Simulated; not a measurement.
**Simulated STM of Cu(110)-(1x2)-As, longbridge site**

What would an STM show on Cu(110)-(1x2)-As, longbridge site at several biases?

Method: plane-wave DFT, PBE-D3(BJ), built-in PAW, in the first sound run; inputs show where later runs differ.

Most raw output is cut from this account.

## Step 1: Set-up

The cell holds 11 atoms: 10 Cu and 1 As. Cell: a = 7.220 Å, b = 2.553 Å, c = 23.920 Å, α = 90.0°, β = 90.0°, γ = 90.0°. Vacuum lies along c.

## Step 2: Relaxing the slab

The structure is relaxed first, because levels and dipoles at a surface follow the positions of the outer atoms.

input.yaml

```yaml
crystal:
  lattice:
    - [7.22, 0.0, 0.0]
    - [0.0, 2.5526554801, 0.0]
    - [0.0, 0.0, 23.9202707393]
  atoms:
    - { symbol: Cu, position: [0.0, 0.0, 0.3553471486] }
    - { symbol: Cu, position: [0.5, 0.0, 0.3553471486] }
    - { symbol: Cu, position: [0.25, 0.5, 0.4087047277] }
    - { symbol: Cu, position: [0.75, 0.5, 0.4087047277] }
    - { symbol: Cu, position: [0.0, 0.0, 0.4620623069] }
    - { symbol: Cu, position: [0.5, 0.0, 0.4620623069] }
    - { symbol: Cu, position: [0.25, 0.5, 0.5154198861] }
    - { symbol: Cu, position: [0.75, 0.5, 0.5154198861] }
    - { symbol: Cu, position: [0.0, 0.0, 0.5687774653] }
    - { symbol: Cu, position: [0.5, 0.0, 0.5687774653] }
    - { symbol: As, position: [0.25, 0.0, 0.6446528514] }
kpoints:
  mp_grid: { grid: [4, 11, 1] }
hamiltonian:
  xc: pbe
  dispersion: d3bj
scf:
  occupations: { method: fermi_dirac, width: 0.1 }
  convergence: { dr2_threshold: 1.0e-08 }
efield:
  axis: 3
  dipole_correction: true
  ramp_position: 0.97
  ramp_width: 0.06
relax:
  f_tol: 0.015
  max_steps: 90
  constraints: [{ sites: [0, 1, 2, 3] }]
output:
  write_potential: true
  write_density: true
  volumetric_format: npy
```

The run is started by

```bash
> dft run input.yaml --threads 4 --pin off --max-ram 12288MiB --backend cpu --events-out ev --progress --plain --runs-dir out
```

The job ended after 3.6 min (4 threads of Arm Neoverse V1, shared host; peak memory 1.7 GiB; 14 min of CPU time).

Relaxation path:

```csv
step,energy less that of the first step (eV),largest force component (eV/Å)
1,0.0000,1.1704
2,-0.1787,0.6722
3,-0.2650,0.2377
4,-0.3149,0.1681
5,-0.3206,0.0263
6,-0.3209,0.0053
```

The run keeps the 4 symmetry operations that it works with, so distortions that break them were not tested.

The atoms that moved most (Å):

```csv
atom,dx,dy,dz,length
As11,0.000,0.000,-0.598,0.598
Cu10,0.190,0.000,-0.068,0.201
Cu9,-0.190,0.000,-0.068,0.201
Cu8,0.000,0.000,-0.112,0.112
Cu7,0.000,0.000,0.064,0.064
Cu6,-0.036,0.000,-0.030,0.047
Cu5,0.036,0.000,-0.030,0.047
```

The relaxed structure:

```cif
data_structure
_symmetry_space_group_name_H-M 'P 1'
_symmetry_Int_Tables_number 1
_cell_length_a 7.2200
_cell_length_b 2.5527
_cell_length_c 23.9203
_cell_angle_alpha 90.000
_cell_angle_beta 90.000
_cell_angle_gamma 90.000
_cell_volume 440.85
loop_
_atom_site_label
_atom_site_type_symbol
_atom_site_fract_x
_atom_site_fract_y
_atom_site_fract_z
_atom_site_occupancy
Cu1 Cu 0.00000 0.00000 0.35535 1
Cu2 Cu 0.50000 0.00000 0.35535 1
Cu3 Cu 0.25000 0.50000 0.40870 1
Cu4 Cu 0.75000 0.50000 0.40870 1
Cu5 Cu 0.00505 0.00000 0.46082 1
Cu6 Cu 0.49495 0.00000 0.46082 1
Cu7 Cu 0.25000 0.50000 0.51810 1
Cu8 Cu 0.75000 0.50000 0.51072 1
Cu9 Cu 0.97374 0.00000 0.56595 1
Cu10 Cu 0.52626 0.00000 0.56595 1
As11 As 0.25000 0.00000 0.61965 1
```

Numbers from this step:

```yaml
energy_at_zero_smearing: -71109.2167 eV
work_function_upper_face: 4.493 eV
work_function_lower_face: 4.312 eV
dipole_along_the_normal: -0.01852 e·Å
step_between_the_vacuum_levels: 0.1818 eV
```

The relaxation took 6 steps and lowered the energy by 0.32 eV; the largest force on the free atoms ends at 0.0053 eV/Å.

The work function of the upper face is 4.49 eV.

## Step 3: Band densities for the images

This step: plane-wave DFT, PBE-D3(BJ), built-in PAW; Tersoff-Hamann images.

In the Tersoff-Hamann model the current follows the density of the states between the Fermi level and the bias, at the tip's place. That density is a faint tail, so the mesh is dense, empty bands are added and converged tightly, and narrow windows give the spectrum.

input.yaml

```yaml
crystal:
  lattice:
    - [7.22, 0.0, 0.0]
    - [0.0, 2.5526554801, 0.0]
    - [0.0, 0.0, 23.9202707393]
  atoms:
    - { symbol: Cu, position: [0.0, 0.0, 0.3553471486] }
    - { symbol: Cu, position: [0.5, 0.0, 0.3553471486] }
    - { symbol: Cu, position: [0.25, 0.5, 0.4087047277] }
    - { symbol: Cu, position: [0.75, 0.5, 0.4087047277] }
    - { symbol: Cu, position: [0.0050535542, 0.0, 0.4608197556] }
    - { symbol: Cu, position: [0.4949464458, 0.0, 0.4608197556] }
    - { symbol: Cu, position: [0.25, 0.5, 0.5180986156] }
    - { symbol: Cu, position: [0.75, 0.5, 0.5107171664] }
    - { symbol: Cu, position: [-0.0262561487, 0.0, 0.5659512512] }
    - { symbol: Cu, position: [0.5262561487, 0.0, 0.5659512512] }
    - { symbol: As, position: [0.25, 0.0, 0.61964885] }
kpoints:
  mp_grid: { grid: [8, 24, 1] }
hamiltonian:
  xc: pbe
  dispersion: d3bj
scf:
  occupations: { method: fermi_dirac, width: 0.05 }
  convergence: { dr2_threshold: 1.0e-09 }
  n_extra_bands: 23
efield:
  axis: 3
  dipole_correction: true
  ramp_position: 0.97
  ramp_width: 0.06
output:
  band_densities:
    - { e_range: [-0.05, 0] }
    - { e_range: [-0.4, 0] }
    - { e_range: [-1.2, 0] }
    - { e_range: [0, 0.05] }
    - { e_range: [0, 0.4] }
    - { e_range: [0, 1.2] }
    - { e_range: [-2.0, -1.8] }
    - { e_range: [-1.8, -1.6] }
    - { e_range: [-1.6, -1.4] }
    - { e_range: [-1.4, -1.2] }
    - { e_range: [-1.2, -1.0] }
    - { e_range: [-1.0, -0.8] }
    - { e_range: [-0.8, -0.6] }
    - { e_range: [-0.6, -0.4] }
    - { e_range: [-0.4, -0.2] }
    - { e_range: [-0.2, 0.0] }
    - { e_range: [0.0, 0.2] }
    - { e_range: [0.2, 0.4] }
    - { e_range: [0.4, 0.6] }
    - { e_range: [0.6, 0.8] }
    - { e_range: [0.8, 1.0] }
    - { e_range: [1.0, 1.2] }
    - { e_range: [1.2, 1.4] }
    - { e_range: [1.4, 1.6] }
    - { e_range: [1.6, 1.8] }
    - { e_range: [1.8, 2.0] }
  band_residual_tolerance: 0.0001
  dos: { projected: true, e_range: [-5, 4] }
  write_potential: true
  write_density: true
  volumetric_format: npy
```

Run time: 3.6 min. Hardware: 4 threads; peak memory 3.9 GiB; 14 min of CPU time.

This step gave:

```yaml
energy_at_zero_smearing: -71109.2448 eV
work_function_upper_face: 4.525 eV
work_function_lower_face: 4.288 eV
dipole_along_the_normal: -0.02408 e·Å
decay_constant_at_minus_0p05_v: 1.282 Å⁻¹
decay_constant_at_minus_0p4_v: 1.292 Å⁻¹
decay_constant_at_minus_1p2_v: 1.303 Å⁻¹
decay_constant_at_plus_0p05_v: 1.285 Å⁻¹
decay_constant_at_plus_0p4_v: 1.206 Å⁻¹
decay_constant_at_plus_1p2_v: 1.144 Å⁻¹
step_between_the_vacuum_levels: 0.2364 eV
```

Tip height over the top atom over a1 and a2. Constant current at the density 3.730e-07 e/Å^3, sample bias +0.05 V.

Values in Å, 12 rows by 16 columns, each cell a mean:
```
4.01 4.12 4.20 4.24 4.25 4.23 4.18 4.08 3.97 3.82 3.69 3.59 3.57 3.62 3.74 3.87
4.01 4.10 4.19 4.23 4.24 4.22 4.16 4.07 3.96 3.81 3.69 3.59 3.56 3.61 3.73 3.86
3.99 4.08 4.16 4.20 4.21 4.19 4.14 4.05 3.94 3.80 3.68 3.58 3.56 3.61 3.72 3.85
3.97 4.06 4.14 4.18 4.19 4.17 4.12 4.03 3.93 3.79 3.67 3.57 3.55 3.60 3.71 3.83
3.95 4.04 4.11 4.15 4.16 4.14 4.09 4.01 3.91 3.78 3.66 3.57 3.55 3.59 3.70 3.82
3.94 4.03 4.11 4.14 4.15 4.13 4.09 4.00 3.90 3.77 3.66 3.57 3.54 3.59 3.70 3.81
3.95 4.04 4.11 4.15 4.16 4.14 4.09 4.00 3.91 3.77 3.66 3.57 3.54 3.59 3.70 3.82
3.96 4.05 4.13 4.17 4.18 4.16 4.11 4.02 3.92 3.78 3.66 3.57 3.55 3.60 3.71 3.83
3.98 4.08 4.16 4.20 4.21 4.18 4.13 4.04 3.94 3.80 3.67 3.58 3.55 3.60 3.72 3.84
4.00 4.10 4.18 4.22 4.23 4.21 4.16 4.06 3.95 3.81 3.68 3.58 3.56 3.61 3.73 3.86
4.01 4.11 4.20 4.24 4.25 4.23 4.17 4.08 3.97 3.82 3.69 3.59 3.56 3.62 3.74 3.87
4.02 4.12 4.20 4.25 4.26 4.23 4.18 4.08 3.97 3.82 3.69 3.59 3.57 3.62 3.74 3.87
```
Columns: a1 from 0 to 0.96; rows upwards: a2 from 0 to 0.944.

Tip height over the top atom over a1 and a2. Constant current at the density 1.338e-05 e/Å^3, sample bias +1.2 V.

Ten even steps from '_' (3.32 Å) to '@' (4.35 Å):
```
++**##%%@@@@@@@@@@@@%%##**==--::..__________..::==
++**##%%@@@@@@@@@@@@%%##**==--::..__________..::==
++**##%%@@@@@@@@@@@@%%##**==--::..__________..::==
++**##%%@@@@@@@@@@@@%%##**==--::..__________..::==
++**##%%@@@@@@@@@@%%%%##**==--....__________..::--
++**##%%@@@@@@@@@@%%%%##++==--..____________..::--
++**##%%@@@@@@@@@@%%%%##++==--..____________..::--
++**##%%@@@@@@@@@@%%%%##++==--..____________..::--
++**##%%@@@@@@@@@@%%%%##++==--..____________..::--
++**##%%@@@@@@@@@@%%%%##++==--..____________..::--
++**##%%@@@@@@@@@@%%%%##++==--..____________..::--
++**##%%@@@@@@@@@@%%%%##++==--..____________..::--
++**##%%@@@@@@@@@@%%%%##**==--....__________..::--
++**##%%@@@@@@@@@@@@%%##**==--::..__________..::==
++**##%%@@@@@@@@@@@@%%##**==--::..__________..::==
++**##%%@@@@@@@@@@@@%%##**==--::..__________..::==
++**##%%@@@@@@@@@@@@%%##**==--::..__________..::==
++**##%%@@@@@@@@@@@@%%##**==--::..__________..::==
```
Columns: a1 from 0 to 0.96; rows upwards: a2 from 0 to 0.944.

Tip height over the top atom over a1 and a2. Constant current at the density 2.096e-06 e/Å^3, sample bias -0.4 V.

Ten even steps from '_' (3.20 Å) to '@' (4.31 Å):
```
**##%%@@@@@@@@@@@@@@%%%%##**++--::..______..--==++
**##%%@@@@@@@@@@@@@@%%%%##**++--::..______..--==++
**##%%@@@@@@@@@@@@@@%%%%##**++--::..______..--==++
**##%%%%@@@@@@@@@@@@%%####**==--::..______..--==++
**##%%%%@@@@@@@@@@@@%%####**==--::..______..::==++
**##%%%%@@@@@@@@@@%%%%##**++==--::..______..::==++
**##%%%%@@@@@@@@@@%%%%##**++==--::________..::==++
**####%%%%@@@@@@@@%%%%##**++==--::________..::==++
**####%%%%@@@@@@@@%%%%##**++==--::________..::==++
**####%%%%@@@@@@@@%%%%##**++==--::________..::==++
**##%%%%@@@@@@@@@@%%%%##**++==--::________..::==++
**##%%%%@@@@@@@@@@%%%%##**++==--::..______..::==++
**##%%%%@@@@@@@@@@@@%%####**==--::..______..::==++
**##%%%%@@@@@@@@@@@@%%####**==--::..______..--==++
**##%%@@@@@@@@@@@@@@%%%%##**++--::..______..--==++
**##%%@@@@@@@@@@@@@@%%%%##**++--::..______..--==++
**##%%@@@@@@@@@@@@@@%%%%##**++--::..______..--==++
**##%%@@@@@@@@@@@@@@%%%%##**++--::..______..--==++
```
Columns: a1 from 0 to 0.96; rows upwards: a2 from 0 to 0.944.

Tip height over the top atom over a1 and a2. Constant current at the density 5.904e-06 e/Å^3, sample bias -1.2 V.

Values in Å, 12 rows by 16 columns, each cell a mean:
```
3.97 4.11 4.23 4.29 4.30 4.27 4.20 4.06 3.90 3.68 3.47 3.30 3.26 3.35 3.55 3.75
3.97 4.11 4.22 4.28 4.30 4.26 4.19 4.05 3.90 3.67 3.47 3.30 3.26 3.35 3.55 3.75
3.95 4.10 4.21 4.27 4.29 4.25 4.18 4.04 3.89 3.66 3.46 3.29 3.25 3.34 3.54 3.74
3.94 4.09 4.20 4.26 4.28 4.24 4.17 4.03 3.88 3.65 3.45 3.29 3.25 3.33 3.53 3.73
3.94 4.08 4.19 4.25 4.27 4.24 4.16 4.03 3.87 3.64 3.44 3.28 3.24 3.32 3.52 3.72
3.93 4.07 4.19 4.25 4.27 4.23 4.16 4.02 3.86 3.64 3.44 3.28 3.24 3.32 3.52 3.71
3.93 4.08 4.19 4.25 4.27 4.23 4.16 4.02 3.87 3.64 3.44 3.28 3.24 3.32 3.52 3.72
3.94 4.08 4.20 4.26 4.27 4.24 4.17 4.03 3.87 3.65 3.45 3.29 3.25 3.33 3.52 3.72
3.95 4.09 4.21 4.27 4.28 4.25 4.18 4.04 3.88 3.66 3.46 3.29 3.25 3.34 3.53 3.73
3.96 4.10 4.22 4.28 4.29 4.26 4.19 4.05 3.89 3.67 3.47 3.30 3.26 3.34 3.54 3.74
3.97 4.11 4.23 4.29 4.30 4.27 4.20 4.06 3.90 3.68 3.47 3.30 3.26 3.35 3.55 3.75
3.97 4.11 4.23 4.29 4.30 4.27 4.20 4.06 3.90 3.68 3.47 3.31 3.26 3.35 3.55 3.76
```
Columns: a1 from 0 to 0.96; rows upwards: a2 from 0 to 0.944.

Density over a1 and a2. Constant height 4 Å over the top atom, sample bias -1.2 V.

Ten even steps from '0' (0.11 × 1e-5 e/Å³) to '9' (1.39 × 1e-5 e/Å³):
```
3457899997653210000000012
3457899987643210000000011
2456899987643210000000011
2456899987643210000000011
2456789987643210000000011
2356788887543210000000011
2356788876543210000000011
2356788876543210000000011
2356788876543210000000011
2356788876543210000000011
2356788876543210000000011
2356788887543210000000011
2456789987643210000000011
2456899987643210000000011
2456899987643210000000011
3457899987643210000000011
3457899997653210000000012
3457899997653210000000012
```
Columns: a1 from 0 to 0.96; rows upwards: a2 from 0 to 0.944.

The local density of states 4 A over the top atom by energy, zero at the Fermi level; values in e/(Å³ eV):

```csv
energy (eV),mean over the cell,over As (atom 11),over Cu (atom 9)
-1.90,2.3e-6,6.2e-6,1.6e-6
-1.70,2.2e-6,5.1e-6,1.8e-6
-1.50,2.8e-6,5.6e-6,2.5e-6
-1.30,6.6e-6,1.6e-5,5.0e-6
-1.10,5.5e-6,1.3e-5,4.2e-6
-0.90,4.0e-6,9.3e-6,3.2e-6
-0.70,5.4e-6,1.3e-5,4.4e-6
-0.50,4.1e-6,9.2e-6,3.6e-6
-0.30,6.7e-6,1.7e-5,5.9e-6
-0.10,3.7e-6,7.9e-6,3.7e-6
-0.03,7.0e-6,1.5e-5,6.7e-6
0.03,7.5e-6,1.6e-5,7.3e-6
0.10,6.7e-6,1.4e-5,6.0e-6
0.30,6.9e-6,1.5e-5,6.4e-6
0.50,1.2e-5,2.7e-5,9.6e-6
0.70,1.6e-5,4.1e-5,1.2e-5
0.90,1.2e-5,2.7e-5,8.7e-6
1.10,1.4e-5,3.3e-5,1.1e-5
1.30,1.5e-5,3.3e-5,1.3e-5
1.50,2.0e-5,3.6e-5,1.8e-5
1.70,1.6e-5,3.0e-5,1.5e-5
1.90,2.1e-5,4.0e-5,1.9e-5
```

States from -0.05 to 0 eV. Table of planar mean of the window's density by height over the top atom:

```csv
height over the top atom (Å),planar mean of the window's density (e/Å³)
1.50,2.4e-4
1.75,1.2e-4
2.00,6.4e-5
2.25,3.3e-5
2.50,1.7e-5
2.75,9.0e-6
3.00,4.7e-6
3.25,2.4e-6
3.50,1.3e-6
3.75,6.7e-7
4.00,3.5e-7
4.25,1.9e-7
4.50,9.8e-8
4.75,5.2e-8
5.00,2.8e-8
5.25,1.5e-8
5.50,8.0e-9
5.75,4.3e-9
6.00,2.3e-9
6.25,1.3e-9
6.50,6.9e-10
6.75,3.7e-10
7.00,2.0e-10
7.25,1.1e-10
```

Projected DOS per atom over height of the atomic layer and energy from the Fermi level. Layers: Cu2 Cu2 Cu2 Cu2 Cu2 As from below.

Values in states/eV, 22 rows by 6 columns, each cell a mean:
```
0.05 0.05 0.07 0.10 0.09 0.34
0.10 0.08 0.11 0.11 0.13 0.34
0.09 0.08 0.07 0.11 0.15 0.19
0.13 0.12 0.11 0.14 0.16 0.28
0.17 0.14 0.11 0.15 0.16 0.41
0.24 0.16 0.17 0.17 0.17 0.23
0.25 0.20 0.15 0.18 0.18 0.39
0.25 0.21 0.16 0.20 0.20 0.58
0.25 0.22 0.17 0.17 0.24 0.54
0.25 0.24 0.22 0.17 0.26 0.67
0.31 0.26 0.28 0.23 0.29 0.75
0.43 0.30 0.38 0.28 0.38 0.62
0.74 0.42 0.55 0.39 0.53 0.67
6.62 3.77 3.37 2.12 1.68 0.46
5.15 3.25 3.44 3.83 4.41 0.46
3.97 2.53 2.91 2.77 4.07 0.34
3.58 3.87 3.72 3.60 4.26 0.55
2.24 3.42 2.90 3.19 3.39 0.63
1.29 2.78 1.80 2.47 2.37 0.73
0.68 2.31 2.33 2.77 1.92 0.75
0.65 1.32 1.97 1.78 0.93 0.64
0.27 0.70 1.08 1.03 0.58 0.48
```
Columns: height of the atomic layer (Å) from 8.5 to 14.8; rows upwards: energy from the Fermi level (eV) from -4.97 to 3.92.

Band density in the ca plane at fractional y = 0.000, with atoms of Cu and As within 0.2 Å of it.

Values in units of 1e-2 Å⁻³, 10 rows by 16 columns, each cell a mean:
```
0.0 0.1 0.8 0.1 0.5 0.5 0.2 1.7 0.1 0.0 0.0 0.0 0.0 0.0 0.0 0.0
0.0 0.1 0.1 0.2 0.1 0.2 0.3 0.2 0.1 0.0 0.0 0.0 0.0 0.0 0.0 0.0
0.0 0.1 0.1 0.2 0.2 0.2 0.3 0.2 0.1 0.0 0.0 0.0 0.0 0.0 0.0 0.0
0.0 0.1 0.2 0.1 0.1 0.2 0.3 0.3 0.1 0.0 0.0 0.0 0.0 0.0 0.0 0.0
0.0 0.1 1.3 0.1 1.0 0.8 0.2 2.1 0.1 0.0 0.0 0.0 0.0 0.0 0.0 0.0
0.0 0.1 0.7 0.1 0.8 0.6 0.1 0.4 0.3 0.2 0.0 0.0 0.0 0.0 0.0 0.0
0.0 0.1 0.1 0.1 0.1 0.1 0.1 0.2 0.5 0.4 0.1 0.0 0.0 0.0 0.0 0.0
0.0 0.0 0.1 0.1 0.1 0.1 0.1 0.3 0.1 0.4 0.1 0.0 0.0 0.0 0.0 0.0
0.0 0.1 0.1 0.1 0.1 0.1 0.1 0.2 0.5 0.4 0.0 0.0 0.0 0.0 0.0 0.0
0.0 0.2 1.3 0.1 1.2 0.9 0.1 0.9 0.2 0.1 0.0 0.0 0.0 0.0 0.0 0.0
```
Columns run along c (16.0 Å, from fractional 0.26 to 0.93 of the cell), rows up along a (7.2 Å). Atoms in or near the plane, at fractional coordinates: Cu at (0.36, 0.00), Cu at (0.36, 0.50), Cu at (0.46, 0.01), Cu at (0.46, 0.49), Cu at (0.57, 0.97), Cu at (0.57, 0.53), As at (0.62, 0.25).

Band density in the ca plane at fractional y = 0.000, with atoms of Cu and As within 0.2 Å of it.

Values in Å⁻³, 10 rows by 16 columns, each cell a mean:
```
0.00 0.01 0.04 0.00 0.03 0.03 0.01 0.11 0.01 0.00 0.00 0.00 0.00 0.00 0.00 0.00
0.00 0.00 0.01 0.01 0.01 0.01 0.01 0.01 0.00 0.00 0.00 0.00 0.00 0.00 0.00 0.00
0.00 0.00 0.01 0.01 0.01 0.01 0.01 0.01 0.00 0.00 0.00 0.00 0.00 0.00 0.00 0.00
0.00 0.01 0.01 0.00 0.01 0.01 0.01 0.02 0.00 0.00 0.00 0.00 0.00 0.00 0.00 0.00
0.00 0.01 0.07 0.00 0.06 0.05 0.01 0.14 0.01 0.00 0.00 0.00 0.00 0.00 0.00 0.00
0.00 0.01 0.04 0.00 0.04 0.03 0.00 0.03 0.01 0.01 0.00 0.00 0.00 0.00 0.00 0.00
0.00 0.00 0.01 0.00 0.00 0.01 0.01 0.01 0.02 0.03 0.00 0.00 0.00 0.00 0.00 0.00
0.00 0.00 0.01 0.01 0.01 0.01 0.01 0.02 0.01 0.03 0.01 0.00 0.00 0.00 0.00 0.00
0.00 0.00 0.01 0.00 0.01 0.01 0.00 0.01 0.02 0.02 0.00 0.00 0.00 0.00 0.00 0.00
0.00 0.01 0.08 0.00 0.07 0.05 0.00 0.06 0.01 0.01 0.00 0.00 0.00 0.00 0.00 0.00
```
Columns run along c (16.0 Å, from fractional 0.26 to 0.93 of the cell), rows up along a (7.2 Å). Atoms in or near the plane, at fractional coordinates: Cu at (0.36, 0.00), Cu at (0.36, 0.50), Cu at (0.46, 0.01), Cu at (0.46, 0.49), Cu at (0.57, 0.97), Cu at (0.57, 0.53), As at (0.62, 0.25).

(Continued in part 2 of 2.)

[Logs are printed without paths, hosts, clocks, repeated set-up lines and the standing remarks that a program may print on its own settings, such as how far it seeks lower states.]

[Hosts, paths, dates, database ids (printed as entryN), source tags and the programs' standing remarks are cut or masked in the printed files.]
